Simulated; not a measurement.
## Simulated STM of Ni(110)-(1x3) missing row

Wanted: filled- and empty-state images of Ni(110)-(1x3) missing row.

Main program and level: unnamed code; plane-wave DFT, r2SCAN, built-in PAW, in the first sound run; inputs show where later runs differ.

This is a report of a sequence of runs, with most program output left out.

### 1. The starting structure

The cell holds 14 atoms: 14 Ni. Its edges and angles: a = 10.560 Å, b = 2.489 Å, c = 21.978 Å, α = 90.0°, β = 90.0°, γ = 90.0°. Vacuum lies along c.

### 2. Relaxation

The structure is relaxed first, because levels and dipoles at a surface follow the positions of the outer atoms.

input.yaml reads:

```yaml
crystal:
  lattice:
    - [10.56, 0.0, 0.0]
    - [0.0, 2.4890158698, 0.0]
    - [0.0, 0.0, 21.9780317396]
  atoms:
    - { symbol: Ni, position: [0.0, 0.0, 0.3867498282], spin: 0.7 }
    - { symbol: Ni, position: [0.33333333, 0.0, 0.3867498282], spin: 0.7 }
    - { symbol: Ni, position: [0.66666667, 0.0, 0.3867498282], spin: 0.7 }
    - { symbol: Ni, position: [0.16666667, 0.5, 0.4433749141], spin: 0.7 }
    - { symbol: Ni, position: [0.5, 0.5, 0.4433749141], spin: 0.7 }
    - { symbol: Ni, position: [0.83333333, 0.5, 0.4433749141], spin: 0.7 }
    - { symbol: Ni, position: [0.0, 0.0, 0.5], spin: 0.7 }
    - { symbol: Ni, position: [0.33333333, 0.0, 0.5], spin: 0.7 }
    - { symbol: Ni, position: [0.66666667, 0.0, 0.5], spin: 0.7 }
    - { symbol: Ni, position: [0.16666667, 0.5, 0.5566250859], spin: 0.7 }
    - { symbol: Ni, position: [0.5, 0.5, 0.5566250859], spin: 0.7 }
    - { symbol: Ni, position: [0.83333333, 0.5, 0.5566250859], spin: 0.7 }
    - { symbol: Ni, position: [0.0, 0.0, 0.6132501718], spin: 0.7 }
    - { symbol: Ni, position: [0.33333333, 0.0, 0.6132501718], spin: 0.7 }
magnetization:
  spin_polarized: true
kpoints:
  mp_grid: { grid: [3, 11, 1] }
hamiltonian:
  xc: r2scan
scf:
  occupations: { method: fermi_dirac, width: 0.1 }
  convergence: { dr2_threshold: 1.0e-08 }
efield:
  axis: 3
  dipole_correction: true
  ramp_position: 0.97
  ramp_width: 0.06
relax:
  f_tol: 0.015
  max_steps: 90
  constraints: [{ sites: [0, 1, 2, 3, 4, 5] }]
output:
  write_potential: true
  write_density: true
  volumetric_format: npy
```

The run is started by

```
$ dft run input.yaml --threads 8 --pin off --max-ram 12288MiB --backend cpu --events-out ev --progress --plain --runs-dir out
```

The job ended after 18 min (8 threads of Arm Neoverse V2, shared host; peak memory 6.5 GiB).

Relaxation path:

| step | energy less that of the first step (eV) | largest force component (eV/Å) |
| --- | --- | --- |
| 1 | 0.0000 | 0.8477 |
| 2 | -0.1119 | 0.5130 |
| 3 | -0.1774 | 0.0875 |
| 4 | -0.1787 | 0.0292 |
| 5 | -0.1789 | 0.0128 |

Forces are held to the 4 operations that the run works with; a distortion that breaks them can't arise in this run.

The atoms that moved most (Å):

| atom | dx | dy | dz | length |
| --- | --- | --- | --- | --- |
| Ni13 | 0.010 | 0.000 | -0.191 | 0.191 |
| Ni14 | -0.010 | 0.000 | -0.191 | 0.191 |
| Ni7 | 0.001 | 0.000 | -0.089 | 0.089 |
| Ni8 | -0.001 | 0.000 | -0.089 | 0.089 |
| Ni12 | 0.027 | 0.000 | -0.058 | 0.064 |
| Ni11 | -0.027 | 0.000 | -0.058 | 0.064 |
| Ni10 | 0.000 | 0.000 | -0.028 | 0.028 |
| Ni9 | 0.000 | 0.000 | 0.025 | 0.025 |

Final coordinates:

```cif
data_structure
_symmetry_space_group_name_H-M 'P 1'
_symmetry_Int_Tables_number 1
_cell_length_a 10.5600
_cell_length_b 2.4890
_cell_length_c 21.9780
_cell_angle_alpha 90.000
_cell_angle_beta 90.000
_cell_angle_gamma 90.000
_cell_volume 577.67
loop_
_atom_site_label
_atom_site_type_symbol
_atom_site_fract_x
_atom_site_fract_y
_atom_site_fract_z
_atom_site_occupancy
Ni1 Ni 0.00000 0.00000 0.38675 1
Ni2 Ni 0.33333 0.00000 0.38675 1
Ni3 Ni 0.66667 0.00000 0.38675 1
Ni4 Ni 0.16667 0.50000 0.44337 1
Ni5 Ni 0.50000 0.50000 0.44337 1
Ni6 Ni 0.83333 0.50000 0.44337 1
Ni7 Ni 0.00014 0.00000 0.49597 1
Ni8 Ni 0.33319 0.00000 0.49597 1
Ni9 Ni 0.66667 0.00000 0.50113 1
Ni10 Ni 0.16667 0.50000 0.55535 1
Ni11 Ni 0.49746 0.50000 0.55400 1
Ni12 Ni 0.83587 0.50000 0.55400 1
Ni13 Ni 0.00095 0.00000 0.60457 1
Ni14 Ni 0.33238 0.00000 0.60457 1
```

This step gave:

```
energy at zero smearing        : -81825.5663 eV
total moment                   : 11.40 μB
work function, upper face      : 4.508 eV
work function, lower face      : 4.284 eV
dipole along the normal        : -0.03254 e·Å
step between the vacuum levels : 0.2240 eV
```

Site moment by atom:

| atom | site moment (μB) |
| --- | --- |
| Ni1 | 0.95 |
| Ni2 | 0.95 |
| Ni3 | 1.01 |
| Ni4 | 0.74 |
| Ni5 | 0.82 |
| Ni6 | 0.82 |
| Ni7 | 0.82 |
| Ni8 | 0.82 |
| Ni9 | 0.77 |
| Ni10 | 0.82 |
| Ni11 | 0.90 |
| Ni12 | 0.90 |
| Ni13 | 0.95 |
| Ni14 | 0.95 |

The relaxation took 5 steps and lowered the energy by 0.18 eV; the largest force on the free atoms ends at 0.013 eV/Å.

The work function of the upper face is 4.51 eV.

### 3. Images and spectra

This step: plane-wave DFT, r2SCAN, built-in PAW; Tersoff-Hamann images.

In the Tersoff-Hamann model the current follows the density of the states between the Fermi level and the bias, at the tip's place. That density is a faint tail, so the mesh is dense, empty bands are added and converged tightly, and narrow windows give the spectrum.

input.yaml reads:

```yaml
crystal:
  lattice:
    - [10.56, 0.0, 0.0]
    - [0.0, 2.4890158698, 0.0]
    - [0.0, 0.0, 21.9780317396]
  atoms:
    - { symbol: Ni, position: [1.7e-09, 0.0, 0.3867498282], spin: 0.7 }
    - { symbol: Ni, position: [0.3333333317, 0.0, 0.3867498282], spin: 0.7 }
    - { symbol: Ni, position: [0.6666666667, 0.0, 0.3867498282], spin: 0.7 }
    - { symbol: Ni, position: [0.1666666667, 0.5, 0.4433749141], spin: 0.7 }
    - { symbol: Ni, position: [0.5000000017, 0.5, 0.4433749141], spin: 0.7 }
    - { symbol: Ni, position: [0.8333333317, 0.5, 0.4433749141], spin: 0.7 }
    - { symbol: Ni, position: [0.0001396224, 0.0, 0.4959691873], spin: 0.7 }
    - { symbol: Ni, position: [0.3331937109, 0.0, 0.4959691873], spin: 0.7 }
    - { symbol: Ni, position: [0.6666666667, 0.0, 0.5011333534], spin: 0.7 }
    - { symbol: Ni, position: [0.1666666667, 0.5, 0.5553492168], spin: 0.7 }
    - { symbol: Ni, position: [0.4974625293, 0.5, 0.5540016747], spin: 0.7 }
    - { symbol: Ni, position: [0.835870804, 0.5, 0.5540016747], spin: 0.7 }
    - { symbol: Ni, position: [0.0009545702, 0.0, 0.6045718675], spin: 0.7 }
    - { symbol: Ni, position: [0.3323787631, 0.0, 0.6045718675], spin: 0.7 }
magnetization:
  spin_polarized: true
kpoints:
  mp_grid: { grid: [6, 24, 1] }
hamiltonian:
  xc: r2scan
scf:
  occupations: { method: fermi_dirac, width: 0.05 }
  convergence: { dr2_threshold: 1.0e-09 }
  n_extra_bands: 28
efield:
  axis: 3
  dipole_correction: true
  ramp_position: 0.97
  ramp_width: 0.06
output:
  band_densities:
    - { e_range: [-0.1, 0] }
    - { e_range: [-0.5, 0] }
    - { e_range: [-1.0, 0] }
    - { e_range: [0, 0.1] }
    - { e_range: [0, 0.5] }
    - { e_range: [0, 1.0] }
    - { e_range: [-2.0, -1.8] }
    - { e_range: [-1.8, -1.6] }
    - { e_range: [-1.6, -1.4] }
    - { e_range: [-1.4, -1.2] }
    - { e_range: [-1.2, -1.0] }
    - { e_range: [-1.0, -0.8] }
    - { e_range: [-0.8, -0.6] }
    - { e_range: [-0.6, -0.4] }
    - { e_range: [-0.4, -0.2] }
    - { e_range: [-0.2, 0.0] }
    - { e_range: [0.0, 0.2] }
    - { e_range: [0.2, 0.4] }
    - { e_range: [0.4, 0.6] }
    - { e_range: [0.6, 0.8] }
    - { e_range: [0.8, 1.0] }
    - { e_range: [1.0, 1.2] }
    - { e_range: [1.2, 1.4] }
    - { e_range: [1.4, 1.6] }
    - { e_range: [1.6, 1.8] }
    - { e_range: [1.8, 2.0] }
  band_residual_tolerance: 0.0001
  dos: { projected: true, e_range: [-5, 4] }
  write_potential: true
  write_density: true
  volumetric_format: npy
```

It took 29 min on 8 threads; peak memory 9.8 GiB; 3.8 h of CPU time.

This step gave:

* energy at zero smearing: -81825.5621 eV
* total moment: 11.31 μB
* work function, upper face: 4.543 eV
* work function, lower face: 4.229 eV
* dipole along the normal: -0.04565 e·Å
* decay constant at -0.1 V: 1.210 Å⁻¹
* decay constant at -0.5 V: 1.198 Å⁻¹
* decay constant at -1 V: 1.205 Å⁻¹
* decay constant at +0.1 V: 1.210 Å⁻¹
* decay constant at +0.5 V: 1.131 Å⁻¹
* decay constant at +1 V: 1.132 Å⁻¹
* step between the vacuum levels: 0.3143 eV

Tip height over the top atom over a1 and a2. Constant current at the density 2.378e-06 e/Å^3, sample bias +1 V.

Ten even steps from '_' (4.49 Å) to '@' (5.14 Å):
```
@@@@@@@@@@@@@@@@@@@@@@@@%%##++--..______::==**##%%@@@@
@@@@@@@@@@@@@@@@@@@@@@@@%%##++--..______::==**##%%@@@@
@@@@@@@@@@@@@@@@@@@@@@@@%%##++--..______::==**##%%@@@@
@@@@@@@@@@@@@@@@@@@@@@@@%%##++--..______::==**##%%@@@@
@@@@@@@@@@@@@@@@@@@@@@@@%%##++--..______::==**##%%@@@@
@@@@@@@@@@@@@@@@@@@@@@@@%%##++--..______::==**##%%@@@@
@@@@@@@@%%@@@@@@@@@@@@@@%%##++--..______::==**##%%@@@@
@@@@@@@@%%@@@@@@@@@@@@@@%%##++--..______::==**##%%@@@@
@@@@@@@@%%@@@@@@@@@@@@@@%%##++--..______::==**##%%@@@@
@@@@@@@@%%@@@@@@@@@@@@@@%%##++--..______::==**##%%@@@@
@@@@@@@@%%@@@@@@@@@@@@@@%%##++--..______::==**##%%@@@@
@@@@@@@@%%@@@@@@@@@@@@@@%%##++--..______::==**##%%@@@@
@@@@@@@@%%@@@@@@@@@@@@@@%%##++--..______::==**##%%@@@@
@@@@@@@@@@@@@@@@@@@@@@@@%%##++--..______::==**##%%@@@@
@@@@@@@@@@@@@@@@@@@@@@@@%%##++--..______::==**##%%@@@@
@@@@@@@@@@@@@@@@@@@@@@@@%%##++--..______::==**##%%@@@@
@@@@@@@@@@@@@@@@@@@@@@@@%%##++--..______::==**##%%@@@@
@@@@@@@@@@@@@@@@@@@@@@@@%%##++--..______::==**##%%@@@@
@@@@@@@@@@@@@@@@@@@@@@@@%%##++--..______::==**##%%@@@@
@@@@@@@@@@@@@@@@@@@@@@@@%%##++--..______::==**##%%@@@@
```
Columns: a1 from 0 to 0.975; rows upwards: a2 from 0 to 0.95.

Tip height over the top atom over a1 and a2. Constant current at the density 1.183e-05 e/Å^3, sample bias -0.1 V.

Values in Å, 12 rows by 16 columns, each cell a mean:
```
3.16 3.05 2.94 2.95 3.07 3.17 3.19 3.09 2.91 2.64 2.44 2.49 2.73 2.99 3.14 3.20
3.16 3.05 2.93 2.95 3.07 3.17 3.19 3.09 2.90 2.64 2.44 2.49 2.73 2.98 3.13 3.19
3.15 3.04 2.93 2.94 3.06 3.16 3.18 3.08 2.90 2.64 2.45 2.49 2.72 2.98 3.13 3.18
3.14 3.03 2.92 2.93 3.05 3.15 3.17 3.08 2.90 2.64 2.45 2.50 2.72 2.97 3.12 3.17
3.13 3.02 2.91 2.92 3.04 3.14 3.16 3.07 2.89 2.64 2.45 2.50 2.72 2.97 3.11 3.17
3.12 3.01 2.91 2.92 3.03 3.13 3.16 3.07 2.89 2.64 2.45 2.50 2.72 2.97 3.11 3.16
3.13 3.02 2.91 2.92 3.04 3.14 3.16 3.07 2.89 2.64 2.45 2.50 2.72 2.97 3.11 3.16
3.13 3.02 2.91 2.92 3.04 3.14 3.17 3.08 2.90 2.64 2.45 2.50 2.72 2.97 3.12 3.17
3.14 3.03 2.92 2.93 3.05 3.15 3.17 3.08 2.90 2.64 2.45 2.49 2.72 2.98 3.12 3.18
3.15 3.05 2.93 2.94 3.07 3.16 3.18 3.09 2.90 2.64 2.44 2.49 2.73 2.98 3.13 3.19
3.16 3.05 2.94 2.95 3.07 3.17 3.19 3.09 2.91 2.64 2.44 2.49 2.73 2.99 3.14 3.20
3.17 3.06 2.94 2.95 3.08 3.17 3.19 3.10 2.91 2.64 2.44 2.49 2.73 2.99 3.14 3.20
```
Columns: a1 from 0 to 0.975; rows upwards: a2 from 0 to 0.95.

Tip height over the top atom over a1 and a2. Constant current at the density 9.462e-05 e/Å^3, sample bias -0.5 V.

Values in Å, 12 rows by 16 columns, each cell a mean:
```
3.20 3.11 2.99 3.00 3.12 3.21 3.19 3.05 2.81 2.50 2.28 2.33 2.60 2.91 3.11 3.21
3.20 3.10 2.98 2.99 3.12 3.20 3.18 3.04 2.81 2.50 2.28 2.33 2.60 2.91 3.10 3.20
3.19 3.09 2.98 2.99 3.11 3.20 3.18 3.04 2.81 2.50 2.28 2.33 2.60 2.90 3.10 3.20
3.19 3.09 2.97 2.98 3.11 3.19 3.17 3.04 2.80 2.50 2.28 2.34 2.60 2.90 3.10 3.19
3.18 3.08 2.96 2.97 3.10 3.19 3.17 3.03 2.80 2.50 2.28 2.34 2.59 2.90 3.09 3.19
3.18 3.08 2.96 2.97 3.10 3.18 3.17 3.03 2.80 2.50 2.28 2.34 2.59 2.90 3.09 3.19
3.18 3.08 2.96 2.97 3.10 3.19 3.17 3.03 2.80 2.50 2.28 2.34 2.59 2.90 3.09 3.19
3.18 3.08 2.97 2.98 3.10 3.19 3.17 3.03 2.80 2.50 2.28 2.34 2.60 2.90 3.09 3.19
3.19 3.09 2.97 2.98 3.11 3.19 3.18 3.04 2.80 2.50 2.28 2.34 2.60 2.90 3.10 3.20
3.20 3.10 2.98 2.99 3.12 3.20 3.18 3.04 2.81 2.50 2.28 2.33 2.60 2.90 3.10 3.20
3.20 3.10 2.99 3.00 3.12 3.21 3.19 3.04 2.81 2.50 2.28 2.33 2.60 2.91 3.11 3.21
3.20 3.11 2.99 3.00 3.13 3.21 3.19 3.05 2.81 2.50 2.28 2.33 2.60 2.91 3.11 3.21
```
Columns: a1 from 0 to 0.975; rows upwards: a2 from 0 to 0.95.

Tip height over the top atom over a1 and a2. Constant current at the density 7.892e-07 e/Å^3, sample bias -0.5 V.

Ten even steps from '_' (4.62 Å) to '@' (5.13 Å):
```
@@@@%%%%####%%%%@@@@@@@@%%##++--..______::==**##@@@@@@
@@@@%%%%####%%%%@@@@@@@@%%##++--..______::==**##@@@@@@
@@@@%%%%####%%%%@@@@@@@@%%##++--..______::==**##@@@@@@
@@@@%%%%####%%%%@@@@@@@@%%##++--..______::==**##@@@@@@
@@@@%%%%####%%%%@@@@@@@@%%##++--..______::==**##%%@@@@
@@@@%%%%####%%%%@@@@@@@@%%##++--..______::==**##%%@@@@
@@@@%%%%####%%%%@@@@@@@@%%##++--..______::==**##%%@@@@
@@@@%%%%####%%%%@@@@@@@@%%##++--..______::==**##%%@@@@
@@@@%%%%####%%%%@@@@@@@@%%##++--..______::==**##%%@@@@
@@@@%%%%####%%%%@@@@@@@@%%##++--..______::==**##%%@@@@
@@@@%%%%####%%%%@@@@@@@@%%##++--..______::==**##%%@@@@
@@@@%%%%####%%%%@@@@@@@@%%##++--..______::==**##%%@@@@
@@@@%%%%####%%%%@@@@@@@@%%##++--..______::==**##%%@@@@
@@@@%%%%####%%%%@@@@@@@@%%##++--..______::==**##%%@@@@
@@@@%%%%####%%%%@@@@@@@@%%##++--..______::==**##%%@@@@
@@@@%%%%####%%%%@@@@@@@@%%##++--..______::==**##@@@@@@
@@@@%%%%####%%%%@@@@@@@@%%##++--..______::==**##@@@@@@
@@@@%%%%####%%%%@@@@@@@@%%##++--..______::==**##@@@@@@
@@@@%%%%####%%%%@@@@@@@@%%##++--..______::==**##@@@@@@
@@@@%%%%####%%%%@@@@@@@@%%##++--..______::==**##@@@@@@
```
Columns: a1 from 0 to 0.975; rows upwards: a2 from 0 to 0.95.

Density over a1 and a2. Constant height 5 Å over the top atom, sample bias +1 V.

Ten even steps from '0' (0.83 × 1e-6 e/Å³) to '9' (3.29 × 1e-6 e/Å³):
```
999888899998753200001246899
999888899998753200001246899
999888899998753200001246899
999888899998753200001246899
999888899998753200001246799
999888899998753200001246799
999888899998753200001246799
999888899998753200001246799
999888899998753200001246799
999888899998753200001246799
999888899998753200001246799
999888899998753200001246799
999888899998753200001246799
999888899998753200001246799
999888899998753200001246799
999888899998753200001246899
999888899998753200001246899
999888899998753200001246899
999888899998753200001246899
999888899998753200001246899
```
Columns: a1 from 0 to 0.975; rows upwards: a2 from 0 to 0.95.

The local density of states 4 A over the top atom by energy, zero at the Fermi level; values in e/(Å³ eV):

| energy (eV) | mean over the cell | over Ni (atom 13) |
| --- | --- | --- |
| -1.90 | 5.7e-6 | 9.0e-6 |
| -1.70 | 5.1e-6 | 8.1e-6 |
| -1.50 | 5.5e-6 | 9.4e-6 |
| -1.30 | 5.5e-6 | 9.4e-6 |
| -1.10 | 6.6e-6 | 1.1e-5 |
| -0.90 | 1.7e-5 | 2.7e-5 |
| -0.70 | 1.1e-5 | 1.8e-5 |
| -0.50 | 1.7e-5 | 2.5e-5 |
| -0.30 | 2.0e-5 | 3.1e-5 |
| -0.10 | 1.7e-5 | 2.4e-5 |
| -0.05 | 1.1e-5 | 1.5e-5 |
| 0.05 | 1.2e-5 | 1.6e-5 |
| 0.10 | 1.1e-5 | 1.5e-5 |
| 0.30 | 2.6e-5 | 3.7e-5 |
| 0.50 | 3.4e-5 | 5.3e-5 |
| 0.70 | 2.4e-5 | 3.7e-5 |
| 0.90 | 2.0e-5 | 2.9e-5 |
| 1.10 | 2.1e-5 | 3.0e-5 |
| 1.30 | 7.8e-5 | 1.2e-4 |
| 1.50 | 7.4e-5 | 1.1e-4 |
| 1.70 | 1.8e-4 | 2.7e-4 |
| 1.90 | 1.4e-4 | 2.2e-4 |

The spin polarisation of the vacuum states at 4 A by energy, zero at the Fermi level:

| energy (eV) | mean over the cell | over Ni (atom 13) |
| --- | --- | --- |
| -1.90 | 0.383 | 0.397 |
| -1.70 | -0.0587 | -0.0417 |
| -1.50 | 0.387 | 0.452 |
| -1.30 | -0.185 | -0.0701 |
| -1.10 | -0.335 | -0.209 |
| -0.90 | 0.523 | 0.558 |
| -0.70 | 0.423 | 0.479 |
| -0.50 | -0.0207 | 0.00516 |
| -0.30 | -0.105 | -0.146 |
| -0.10 | -0.270 | -0.217 |
| -0.05 | -0.0388 | 0.0405 |
| 0.05 | 0.367 | 0.406 |
| 0.10 | 0.262 | 0.333 |
| 0.30 | -0.481 | -0.491 |
| 0.50 | -0.692 | -0.732 |
| 0.70 | -0.464 | -0.541 |
| 0.90 | -0.446 | -0.450 |
| 1.10 | -0.131 | -0.147 |
| 1.30 | 0.762 | 0.767 |
| 1.50 | 0.808 | 0.823 |
| 1.70 | -0.0483 | -0.0395 |
| 1.90 | -0.304 | -0.296 |

States from 0 to 1 eV. Table of planar mean of the window's density by height over the top atom:

| height over the top atom (Å) | planar mean of the window's density (e/Å³) |
| --- | --- |
| 1.50 | 0.00502 |
| 1.75 | 0.00309 |
| 2.00 | 0.00186 |
| 2.25 | 0.00111 |
| 2.50 | 6.5e-4 |
| 2.75 | 3.8e-4 |
| 3.00 | 2.2e-4 |
| 3.25 | 1.3e-4 |
| 3.50 | 7.2e-5 |
| 3.75 | 4.1e-5 |
| 4.00 | 2.3e-5 |
| 4.25 | 1.3e-5 |
| 4.50 | 7.4e-6 |
| 4.75 | 4.2e-6 |
| 5.00 | 2.4e-6 |
| 5.25 | 1.3e-6 |
| 5.50 | 7.6e-7 |
| 5.75 | 4.3e-7 |
| 6.00 | 2.5e-7 |
| 6.25 | 1.4e-7 |
| 6.50 | 8.2e-8 |
| 6.75 | 4.8e-8 |
| 7.00 | 2.8e-8 |

Projected DOS per atom over height of the atomic layer and energy from the Fermi level. Layers: Ni3 Ni3 Ni3 Ni3 Ni2 from below.

Ten even steps from '_' (0.11 states/eV) to '@' (3.56 states/eV), each cell a mean:
```
__________
__________
__________
__________
__________
__________
__________
..________
==::--::--
::::::----
--==::::--
==--------
%%@@%%##%%
@@####%%%%
%%**####@@
**++==++**
++**++****
++++++++==
====--====
::--==--::
..::==--::
__..::..__
```
Columns: height of the atomic layer (Å) from 8.5 to 13.3 (not evenly spaced); rows upwards: energy from the Fermi level (eV) from -4.97 to 3.92.

Site moment by atom:

| atom | site moment (μB) |
| --- | --- |
| Ni1 | 0.92 |
| Ni2 | 0.92 |
| Ni3 | 1.02 |
| Ni4 | 0.75 |
| Ni5 | 0.75 |
| Ni6 | 0.75 |
| Ni7 | 0.84 |
| Ni8 | 0.84 |
| Ni9 | 0.78 |
| Ni10 | 0.86 |
| Ni11 | 0.91 |
| Ni12 | 0.91 |
| Ni13 | 0.94 |
| Ni14 | 0.94 |

(Continued in part 2 of 3.)

[Logs are printed without paths, hosts, clocks, repeated set-up lines and the standing remarks that a program may print on its own settings, such as how far it seeks lower states.]

[Hosts, paths, dates, database ids (printed as entryN), source tags and the programs' standing remarks are cut or masked in the printed files.]
